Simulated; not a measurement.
# Simulated STM of Ti(0001)-c(4x2)-Co, hcp site

Wanted: filled- and empty-state images of Ti(0001)-c(4x2)-Co, hcp site.

Main program and level: unnamed code; plane-wave DFT, PBE-D3(BJ), built-in PAW, in the first sound run; inputs show where later runs differ.

## Step 1: Starting point

The cell holds 17 atoms: 16 Ti and 1 Co. Cell: a = 5.900 Å, b = 5.110 Å, c = 26.395 Å, α = 90.0°, β = 90.0°, γ = 90.0°. Vacuum lies along c.

## Step 2: Relaxing the slab

The structure is relaxed first, because levels and dipoles at a surface follow the positions of the outer atoms.

File input.yaml:

```yaml
crystal:
  lattice:
    - [5.9, 0.0, 0.0]
    - [0.0, 5.1095498823, 0.0]
    - [0.0, 0.0, 26.3945888872]
  atoms:
    - { symbol: Ti, position: [0.0, 0.33333333, 0.3220357035] }
    - { symbol: Ti, position: [0.25, 0.83333333, 0.3220357035] }
    - { symbol: Ti, position: [0.5, 0.33333333, 0.3220357035] }
    - { symbol: Ti, position: [0.75, 0.83333333, 0.3220357035] }
    - { symbol: Ti, position: [0.0, 0.0, 0.4107773774] }
    - { symbol: Ti, position: [0.25, 0.5, 0.4107773774] }
    - { symbol: Ti, position: [0.5, 0.0, 0.4107773774] }
    - { symbol: Ti, position: [0.75, 0.5, 0.4107773774] }
    - { symbol: Ti, position: [0.0, 0.33333333, 0.4995190513] }
    - { symbol: Ti, position: [0.25, 0.83333333, 0.4995190513] }
    - { symbol: Ti, position: [0.5, 0.33333333, 0.4995190513] }
    - { symbol: Ti, position: [0.75, 0.83333333, 0.4995190513] }
    - { symbol: Ti, position: [0.0, 0.0, 0.5882607252] }
    - { symbol: Ti, position: [0.25, 0.5, 0.5882607252] }
    - { symbol: Ti, position: [0.5, 0.0, 0.5882607252] }
    - { symbol: Ti, position: [0.75, 0.5, 0.5882607252] }
    - { symbol: Co, position: [0.5, 0.3333333333, 0.6779642965], spin: 2.0 }
magnetization:
  spin_polarized: true
kpoints:
  mp_grid: { grid: [5, 6, 1] }
hamiltonian:
  xc: pbe
  dispersion: d3bj
scf:
  occupations: { method: fermi_dirac, width: 0.1 }
  convergence: { dr2_threshold: 1.0e-08 }
efield:
  axis: 3
  dipole_correction: true
  ramp_position: 0.97
  ramp_width: 0.06
relax:
  f_tol: 0.015
  max_steps: 90
  constraints: [{ sites: [0, 1, 2, 3, 4, 5, 6, 7] }]
output:
  write_potential: true
  write_density: true
  volumetric_format: npy
```

On the command line:

```sh
$ dft run input.yaml --threads 4 --pin off --max-ram 12288MiB --backend cpu --events-out ev --progress --plain --runs-dir out
```

Numbers of over 12 decimals in the logs are rounded to 6 here.

What it wrote:

```text
Engine: dft, aarch64-unknown-linux-gnu
Pseudopotentials: kind: paw
Pseudopotential: Ti, paw, valence charge 12, recommended cutoff 420 eV (normal), Ti.paw
Pseudopotential: Co, paw, valence charge 17, recommended cutoff 420 eV (normal), Co.paw
Functional definition: PBE
  parameter kappa = 0.804
  parameter beta = 0.066725
  exchange = pbe_x(kappa = kappa, mu = beta*pi^2/3)
  correlation = pbe_c(beta = beta)
Crystal: 17 atoms, lattice volume = 795.700 Å³
Basis set: ecut = 420 eV, 15527 PW (Γ), exchange–correlation on 80×72×360 points (8 copies of the dense FFT grid, shifted against one another)
Bands: 127, of which v1, the nominal top of the filled ones, is band 105 counted from 1 (104 counted from 0)
Symmetry: 2 space group operations
k-points: 12 of 30 (time reversal used)
Non-local potential: Ti, projectors of the file, l = 0: 3, l = 1: 2, l = 2: 3, l = 3: 1
Non-local potential: Co, projectors of the file, l = 0: 3, l = 1: 2, l = 2: 3, l = 3: 1
PAW form: soft (Blöchl's): semilocal exchange-correlation on the pseudo side does not see the compensation charge
PAW one-centre angular grid: Ti, 590 points (default); XC on 64 Gauss nodes
PAW one-centre angular grid: Co, 590 points (default); XC on 64 Gauss nodes
Initial density: superposition of atomic densities (neutral atoms: chi_scale 0, normalization atom)
Starting moments: Σ|m| = 2 μB on 1 of 17 sites
Initial wavefunctions: pseudopotential atomic-orbital guess
Functional: x = pbe(κ = 0.804, μ = 0.219515), c = pbe(β = 0.066725)
SCF iter   1: F=—  HF=-45132.153062 eV  |F-HF|=—  |Δ(HF+E_count)|=         —  Δρ=2.94e-2 (↑2.75e-2 ↓2.94e-2)  dr2=3.00e2  dr2_m=8.00e-1  M=2.305 μB ∫|m|=2.901 μB  β_m=1.00  ethr=3.10e-3  p=-0.000 e·Å  D=-2.06e-8 V/Å  ΔV_dip=0.00 eV  dr2_dipole=9.49e-3  V_vac-E_F(+/−)=7.82/7.82 eV  ⟨swp⟩=10.1  Hψ=13632  notcnv=0
Mixer restart at iter 1: flushing history
efield: sawtooth ramp at fractional position 0.9700 (set: `efield.ramp_position`, or a place that a band, a saddle search or an elastic batch's reference lends), width 0.0600; the density the first Hamiltonian is built on has a dipole p = -0.000 e·Å; the dipole correction subtracts the counter field D = -2.06e-8 V/Å, which shifts the + side's vacuum level by +0.00 eV against the − side's; the planar-averaged density in the ramp window peaks in size at 4.8e-6 e/Å³
preconditioner: auto → LDOS  [metal: Δε(μ)=0.004 eV  Ē_g=2.518 eV  σ=0.100 eV  W_gap=0.01  n_scr=144 (ndim 8)  ℏωp=11.2 eV  f_vac=0.532  D(μ)=31.60/eV (n_scr^D=258)]
spin=Collinear: LDOS preconditioning applied to the charge; magnetization (m = ρ↑ − ρ↓) channel mixes plain (no charge-response kernel on spin).
SCF iter   2: F=—  HF=-45123.009946 eV  |F-HF|=—  |Δ(HF+E_count)|=    9.14e0  Δρ=1.76e-2 (↑1.76e-2 ↓1.66e-2)  dr2=1.17e2  dr2_m=1.25e-2  M=1.990 μB ∫|m|=3.197 μB  β_m=0.45  ethr=3.10e-3  p=-0.025 e·Å  D=-5.65e-3 V/Å  ΔV_dip=0.15 eV  dr2_dipole=5.12e-1  V_vac-E_F(+/−)=6.32/6.17 eV  ⟨swp⟩=4.2  Hψ=6375  notcnv=0
density mixer auto → msr1: a metal under ldos (density of states about μ 3.50 of a free-electron gas's, 144 screened modes)
SCF iter   3: F=—  HF=-45118.976492 eV  |F-HF|=—  |Δ(HF+E_count)|=    4.03e0  Δρ=1.41e-2 (↑1.41e-2 ↓9.71e-3)  dr2=2.41e1  dr2_m=7.29e-1  M=1.458 μB ∫|m|=3.490 μB  β_m=0.59  ethr=3.10e-3  p=-0.033 e·Å  D=-7.50e-3 V/Å  ΔV_dip=0.20 eV  dr2_dipole=1.33e1  V_vac-E_F(+/−)=4.08/3.88 eV  ⟨swp⟩=6.3  Hψ=7550  notcnv=0
SCF iter   4: F=—  HF=-45119.018808 eV  |F-HF|=—  |Δ(HF+E_count)|=   4.23e-2  Δρ=7.06e-3 (↑7.06e-3 ↓5.09e-3)  dr2=1.38e0  dr2_m=2.11e-1  M=1.365 μB ∫|m|=3.423 μB  β_m=0.79  ethr=3.10e-3  p=0.070 e·Å  D=1.59e-2 V/Å  ΔV_dip=-0.42 eV  dr2_dipole=6.62e-1  V_vac-E_F(+/−)=4.11/4.53 eV  ⟨swp⟩=2.7  Hψ=3821  notcnv=0
SCF iter   5: F=—  HF=-45119.257874 eV  |F-HF|=—  |Δ(HF+E_count)|=   2.39e-1  Δρ=2.67e-3 (↑2.67e-3 ↓2.53e-3)  dr2=1.30e0  dr2_m=1.89e-2  M=1.163 μB ∫|m|=3.473 μB  β_m=0.86  ethr=6.60e-4  p=0.129 e·Å  D=2.94e-2 V/Å  ΔV_dip=-0.77 eV  dr2_dipole=3.47e-1  V_vac-E_F(+/−)=3.90/4.68 eV  ⟨swp⟩=5.3  Hψ=4742  notcnv=0
SCF iter   6: F=—  HF=-45119.274622 eV  |F-HF|=—  |Δ(HF+E_count)|=   1.67e-2  Δρ=1.88e-3 (↑1.88e-3 ↓1.87e-3)  dr2=7.86e-1  dr2_m=4.71e-3  M=1.050 μB ∫|m|=3.583 μB  β_m=0.72  ethr=6.22e-4  p=0.141 e·Å  D=3.22e-2 V/Å  ΔV_dip=-0.85 eV  dr2_dipole=2.31e-1  V_vac-E_F(+/−)=3.77/4.62 eV  ⟨swp⟩=1.8  Hψ=3694  notcnv=0
SCF iter   7: F=—  HF=-45119.260156 eV  |F-HF|=—  |Δ(HF+E_count)|=         —  Δρ=1.08e-3 (↑6.86e-4 ↓1.08e-3)  dr2=2.47e-1  dr2_m=1.74e-3  M=0.968 μB ∫|m|=3.668 μB  β_m=0.72  ethr=3.76e-4  p=0.131 e·Å  D=2.98e-2 V/Å  ΔV_dip=-0.79 eV  dr2_dipole=8.35e-2  V_vac-E_F(+/−)=3.72/4.51 eV  ⟨swp⟩=1.8  Hψ=3267  notcnv=0
SCF iter   8: F=—  HF=-45119.259601 eV  |F-HF|=—  |Δ(HF+E_count)|=   5.54e-4  Δρ=6.28e-4 (↑3.15e-4 ↓6.28e-4)  dr2=2.87e-2  dr2_m=9.00e-4  M=0.917 μB ∫|m|=3.759 μB  β_m=0.59  ethr=1.18e-4  p=0.123 e·Å  D=2.79e-2 V/Å  ΔV_dip=-0.74 eV  dr2_dipole=1.09e-2  V_vac-E_F(+/−)=3.70/4.43 eV  ⟨swp⟩=1.6  Hψ=3317  notcnv=0
SCF iter   9: F=—  HF=-45119.262668 eV  |F-HF|=—  |Δ(HF+E_count)|=   3.07e-3  Δρ=5.66e-4 (↑3.25e-4 ↓5.66e-4)  dr2=6.81e-3  dr2_m=5.26e-4  M=0.862 μB ∫|m|=3.889 μB  β_m=0.59  ethr=1.37e-5  p=0.112 e·Å  D=2.55e-2 V/Å  ΔV_dip=-0.67 eV  dr2_dipole=1.89e-3  V_vac-E_F(+/−)=3.72/4.39 eV  ⟨swp⟩=2.6  Hψ=5001  notcnv=0
SCF iter  10: F=—  HF=-45119.264344 eV  |F-HF|=—  |Δ(HF+E_count)|=   1.68e-3  Δρ=2.85e-4 (↑2.85e-4 ↓2.55e-4)  dr2=2.09e-2  dr2_m=2.11e-4  M=0.823 μB ∫|m|=4.039 μB  β_m=0.59  ethr=3.26e-6  p=0.110 e·Å  D=2.51e-2 V/Å  ΔV_dip=-0.66 eV  dr2_dipole=8.32e-3  V_vac-E_F(+/−)=3.71/4.37 eV  ⟨swp⟩=3.2  Hψ=6215  notcnv=0  recentre
SCF iter  11: F=—  HF=-45119.264131 eV  |F-HF|=—  |Δ(HF+E_count)|=   2.13e-4  Δρ=2.44e-4 (↑1.41e-4 ↓2.44e-4)  dr2=6.01e-4  dr2_m=2.10e-4  M=0.841 μB ∫|m|=4.086 μB  β_m=0.69  ethr=3.26e-6  p=0.116 e·Å  D=2.63e-2 V/Å  ΔV_dip=-0.70 eV  dr2_dipole=8.84e-5  V_vac-E_F(+/−)=3.70/4.40 eV  ⟨swp⟩=2.0  Hψ=3512  notcnv=0
SCF iter  12: F=—  HF=-45119.264588 eV  |F-HF|=—  |Δ(HF+E_count)|=   4.57e-4  Δρ=1.26e-4 (↑1.26e-4 ↓1.24e-4)  dr2=3.39e-5  dr2_m=1.06e-4  M=0.843 μB ∫|m|=4.226 μB  β_m=0.84  ethr=2.87e-7  p=0.116 e·Å  D=2.65e-2 V/Å  ΔV_dip=-0.70 eV  dr2_dipole=2.19e-6  V_vac-E_F(+/−)=3.70/4.40 eV  ⟨swp⟩=3.9  Hψ=7210  notcnv=0
[...]
SCF iter  10: F=—  HF=-45121.008710 eV  |F-HF|=—  |Δ(HF+E_count)|=   8.30e-9  Δρ=7.64e-7 (↑3.91e-7 ↓7.64e-7)  dr2=7.54e-9  dr2_m=4.67e-10  M=3.181 μB ∫|m|=3.806 μB  β_m=0.75  ethr=5.39e-12  p=0.030 e·Å  D=6.92e-3 V/Å  ΔV_dip=-0.18 eV  dr2_dipole=4.60e-11  V_vac-E_F(+/−)=4.09/4.28 eV  ⟨swp⟩=3.7  Hψ=7053  notcnv=0
SCF iter  11: F=—  HF=-45121.008710 eV  |F-HF|=—  |Δ(HF+E_count)|=   5.46e-9  Δρ=5.44e-7 (↑3.98e-7 ↓5.44e-7)  dr2=5.53e-9  dr2_m=8.54e-11  M=3.181 μB ∫|m|=3.805 μB  β_m=0.65  ethr=3.61e-12  p=0.030 e·Å  D=6.92e-3 V/Å  ΔV_dip=-0.18 eV  dr2_dipole=8.05e-11  V_vac-E_F(+/−)=4.09/4.28 eV  ⟨swp⟩=3.0  Hψ=6717  notcnv=0
SCF iter  12: F=—  HF=-45121.008710 eV  |F-HF|=—  |Δ(HF+E_count)|=   2.18e-9  Δρ=7.63e-7 (↑6.68e-7 ↓7.63e-7)  dr2=2.09e-8  dr2_m=4.25e-11  M=3.181 μB ∫|m|=3.805 μB  β_m=0.63  ethr=2.65e-12  p=0.030 e·Å  D=6.92e-3 V/Å  ΔV_dip=-0.18 eV  dr2_dipole=3.19e-9  V_vac-E_F(+/−)=4.09/4.28 eV  ⟨swp⟩=3.0  Hψ=6057  notcnv=0
SCF iter  13: F=-45121.008710 eV  HF=-45121.008710 eV  |F-HF|=1.22e-9  |Δ(HF+E_count)|=   3.07e-9  Δρ=8.11e-8 (↑6.18e-8 ↓8.11e-8)  dr2=2.51e-10  dr2_m=2.23e-11  M=3.181 μB ∫|m|=3.805 μB  ethr=2.65e-12  p=0.030 e·Å  D=6.92e-3 V/Å  ΔV_dip=-0.18 eV  dr2_dipole=8.32e-11  V_vac-E_F(+/−)=4.09/4.28 eV  ⟨swp⟩=6.1  Hψ=17454  notcnv=0
SCF 11 converged in 13 iterations: F = -45121.008710 eV  dr2 = 2.51e-10
relax step  11: F+E_penalty+E_count = -45121.00871008 eV  Δ(F+E_penalty+E_count) = -7.935e-5 eV  max|allowed force component| = 1.336e-2 eV/Å  Δτ_max = 0.0089 Å  (13 SCF iters, accepted)
NSCF: frozen V_eff on 12 k-points
the search or the solves at the SCF's close seem to have found levels that the self-consistency loop had missed (the run counts 1). By its estimate they hold 3.49e-8 electrons. The energies and the density leave them out; if the run goes on with those levels, later outputs use occupations computed again with them
WARN: The output density's exchange-correlation potential varies sharply where the density is thin. Do not read a vacuum level from v_tot or v_xc, or from such a field of the output density. On a cell that repeats whose density bears no net charge and no dipole along the vacuum's axis use v_es (v_loc + v_h of the components); under efield.dipole_correction with no amplitude use v_es + v_field, which holds any externa [...]
an SCF from ferrimagnetic starting moments (-0.49, 0.49, 0.51, 0.49, 0.00, 0.00, 0.00, 0.00, 0.00, 0.00, 0.00, 0.00, 0.00, 0.00, 0.00, 0.00, 2.00 Bohr magnetons, atom by atom) was not made, so that it is not known whether that order lies lower: the deck asks for what bars it, or types moments that do (magnetization.spin_polarized, in the input reference, names some of the keys), or the run goes by scf.lower_state_search: light, the default, which as a rule tries one only behind a close that has lost an order of both signs, or on which an open d or half-filled 4f shell of a PAW file has lost a moment that was set nearer to Hund's than to what is left; [rest of the remark cut]
SCF converged after 13 iterations
Magnetization: 3.1810 μB (106.0905 up, 102.9095 down)
Absolute magnetization: 3.8064 μB (∫|ρ↑−ρ↓|, with the PAW one-centre terms)
Spin contamination: 0.5553 ħ² per cell (⟨S²⟩ above its minimum at these occupations)
Per-site moments (μB) at R_I (Å): [(0.524944, 1.194628), (0.530088, 1.194628), (0.553352, 1.194628), (0.530088, 1.194628), (-0.057667, 1.173077), (-0.049446, 1.143624), (-0.052588, 1.177470), (-0.049446, 1.143624), (0.017016, 1.145400), (0.016028, 1.123921), (0.028772, 1.143624), (0.016028, 1.123921), (0.00641853, 1.155985), (-0.00580878, 0.976358), (-0.00498557, 0.910615), (-0.00580878, 0.976358), (0.00913894, 0.910615)]
Free energy (F): -45121.008710 eV
Harris-Foulkes:  -45121.008710 eV  (|F-HF|=1.22e-9)
Internal energy: -45120.152112 eV  (E = F + TS)
E sigma→0 (E₀):  -45120.580411 eV
Entropy (-TS):   -0.856598 eV (-50.388 meV/atom)
Fermi energy:    2.354550 eV
Dipole field:    D = 0.006911 V/Å  (p = 0.030389 e·Å, saw-weighted, corrected)
Work function:   Φ+ = 4.0935 eV   Φ− = 4.2759 eV
Levels:          The Fermi level and band energies are counted from a zero that moves with the ramp; work functions are not
--- Per-component energies (eV) ---
  E_band       = -5138.479283
  E_kinetic    = 4809.202407
  E_local      = -246953.284016  (includes V_loc(G=0)·N_el)
  E_nonlocal   = 596.438251
  E_hartree    = 120896.223619
  E_xc         = -1709.113978
  E_vxc        = -2143.340634  (∫ρ·V_xc dr)
  E_paw        = -18286.276485  (= ΣΔE_a)
  E_vpaw       = -3241.156871  (= ΣTr[D̂ρ^β])
  E_aug_tail   = 0.002033  (compensation charges beyond the density's cutoff)
  E_efield     = 0.000105  (sawtooth field / dipole correction)
  E_vefield    = 1.209174  (∫n·V_field dr)
  E_ewald      = 95534.229817
  E_disp       = -7.573864  (pairwise vdW)
  E_smearing   = -0.856598  (= −TS)
  E_closure    = 0.000000  (closes the sum)
  Σ components = -45121.008710   (vs F -45121.008710, Δ=0.00e0)
--- Forces (eV/Å), atoms counted from 1 ---
  atom   1  Ti     0.00000000     0.01966285     0.65105051
  atom   2  Ti     0.04054704     0.00771543     0.65728412
  atom   3  Ti    -0.00000000    -0.03095960     0.61043055
  atom   4  Ti    -0.04054704     0.00771543     0.65728412
  atom   5  Ti     0.00000000     0.03513941    -0.67449732
  atom   6  Ti    -0.12104081     0.03884134    -0.73244412
  atom   7  Ti    -0.00000000    -0.11815067    -0.43259533
  atom   8  Ti     0.12104081     0.03884134    -0.73244412
  atom   9  Ti     0.00000000     0.00860131    -0.00146095
  atom  10  Ti    -0.00542068     0.00421366    -0.00147093
  atom  11  Ti    -0.00000000    -0.01336264     0.00168027
  atom  12  Ti     0.00542068     0.00421366    -0.00147093
  atom  13  Ti     0.00000000    -0.00591259    -0.00120268
  atom  14  Ti    -0.00777259    -0.00145205     0.00089325
  atom  15  Ti     0.00000000     0.00924564    -0.00032408
  atom  16  Ti     0.00777259    -0.00145205     0.00089325
  atom  17  Co    -0.00000000    -0.00290192    -0.00159082
  max |Σ_I F_I| component: 1.48e-5 eV/Å
--- Band table (eV; the first three rows and the last of 24) ---
  k-point 0 ↑: bands = [... 101 lower, 1.9967, 2.1737, 2.2891, 2.4067, 2.4672, 2.4923, 2.6243, 2.6558, ... 18 higher]
  k-point 1 ↑: bands = [... 101 lower, 2.1314, 2.2872, 2.3107, 2.4095, 2.4723, 2.5904, 2.6115, 2.7338, ... 18 higher]
  k-point 2 ↑: bands = [... 101 lower, 2.1577, 2.2796, 2.3052, 2.3692, 2.4381, 2.5467, 2.5862, 2.6694, ... 18 higher]
  k-point 11 ↓: bands = [... 101 lower, 2.0569, 2.1394, 2.2329, 2.2698, 2.3978, 2.4855, 2.5590, 2.6105, ... 18 higher]
--- Relaxed structure (11 steps of the walk, 11 accepted, 0 SCFs on fresh bases) ---
  F+E_penalty+E_count = -45121.00871008 eV   max|allowed force component| = 1.336e-2 eV/Å
  atoms:
    - { symbol: Ti, position: [0.0, 0.33333333, 0.3220357035] }
    - { symbol: Ti, position: [0.25, 0.833333, 0.3220357035] }
    - { symbol: Ti, position: [0.5, 0.33333333, 0.3220357035] }
    - { symbol: Ti, position: [0.750000, 0.833333, 0.3220357035] }
    - { symbol: Ti, position: [0.0, 0.0, 0.410777] }
    - { symbol: Ti, position: [0.25, 0.500000, 0.410777] }
    - { symbol: Ti, position: [0.5, 0.0, 0.410777] }
    - { symbol: Ti, position: [0.750000, 0.500000, 0.410777] }
    - { symbol: Ti, position: [-1.7832578483531206e-18, 0.314786, 0.499854] }
    - { symbol: Ti, position: [0.234949, 0.830585, 0.498952] }
    - { symbol: Ti, position: [0.5, 0.351018, 0.494910] }
    - { symbol: Ti, position: [0.765051, 0.830585, 0.498952] }
    - { symbol: Ti, position: [1.891391906413093e-19, 0.00196716, 0.587064] }
    - { symbol: Ti, position: [0.257702, 0.492279, 0.580899] }
    - { symbol: Ti, position: [0.5, 0.00510118, 0.576440] }
    - { symbol: Ti, position: [0.742298, 0.492279, 0.580899] }
    - { symbol: Co, position: [0.5, 0.285366, 0.640092] }
```

It took 29 min on 4 threads of Arm Neoverse V2, shared host; peak memory 3.2 GiB; 1.9 h of CPU time.

The steps of the relaxation:

```
step  energy less that of the first step (eV)  largest force component (eV/Å)
   1                                   0.0000                          2.5353
   2                                  -0.5281                          2.1585
   3                                  -0.9934                          2.1155
   4                                  -1.3748                          1.4746
   5                                  -1.5707                          0.3355
   6                                  -1.6902                          0.1750
   7                                  -1.7027                          0.0875
   8                                  -1.7075                          0.0483
   9                                  -1.7104                          0.0505
  10                                  -1.7123                          0.0295
  11                                  -1.7124                          0.0134
```

Forces are held to the 2 operations that the run works with; a distortion that breaks them can't arise in this run.

The atoms that moved most (Å):

```
atom      dx      dy      dz  length
Co17   0.000  -0.245  -1.000   1.029
Ti15   0.000   0.026  -0.312   0.313
Ti16  -0.045  -0.039  -0.194   0.203
Ti14   0.045  -0.039  -0.194   0.203
Ti11   0.000   0.090  -0.122   0.152
 Ti9   0.000  -0.095   0.009   0.095
Ti12   0.089  -0.014  -0.015   0.091
Ti10  -0.089  -0.014  -0.015   0.091
```

Numbers from this step:

- energy at zero smearing: -45120.5804 eV
- total moment: 3.181 μB
- work function, upper face: 4.093 eV
- work function, lower face: 4.276 eV
- dipole along the normal: 0.03039 e·Å
- step between the vacuum levels: -0.1824 eV

Site moment by atom:

```
atom  site moment (μB)
 Ti1             0.525
 Ti2             0.530
 Ti3             0.553
 Ti4             0.530
 Ti5            -0.058
 Ti6            -0.049
 Ti7            -0.053
 Ti8            -0.049
 Ti9             0.017
Ti10             0.016
Ti11             0.029
Ti12             0.016
Ti13             0.006
Ti14            -0.006
Ti15            -0.005
Ti16            -0.006
Co17             0.009
```

The relaxation took 11 steps and lowered the energy by 1.7 eV; the largest force on the free atoms ends at 0.013 eV/Å.

The work function of the upper face is 4.09 eV.

(Continued in part 2 of 3.)

[Logs are printed without paths, hosts, clocks, repeated set-up lines and the standing remarks that a program may print on its own settings, such as how far it seeks lower states.]

[Hosts, paths, dates, database ids (printed as entryN), source tags and the programs' standing remarks are cut or masked in the printed files.]
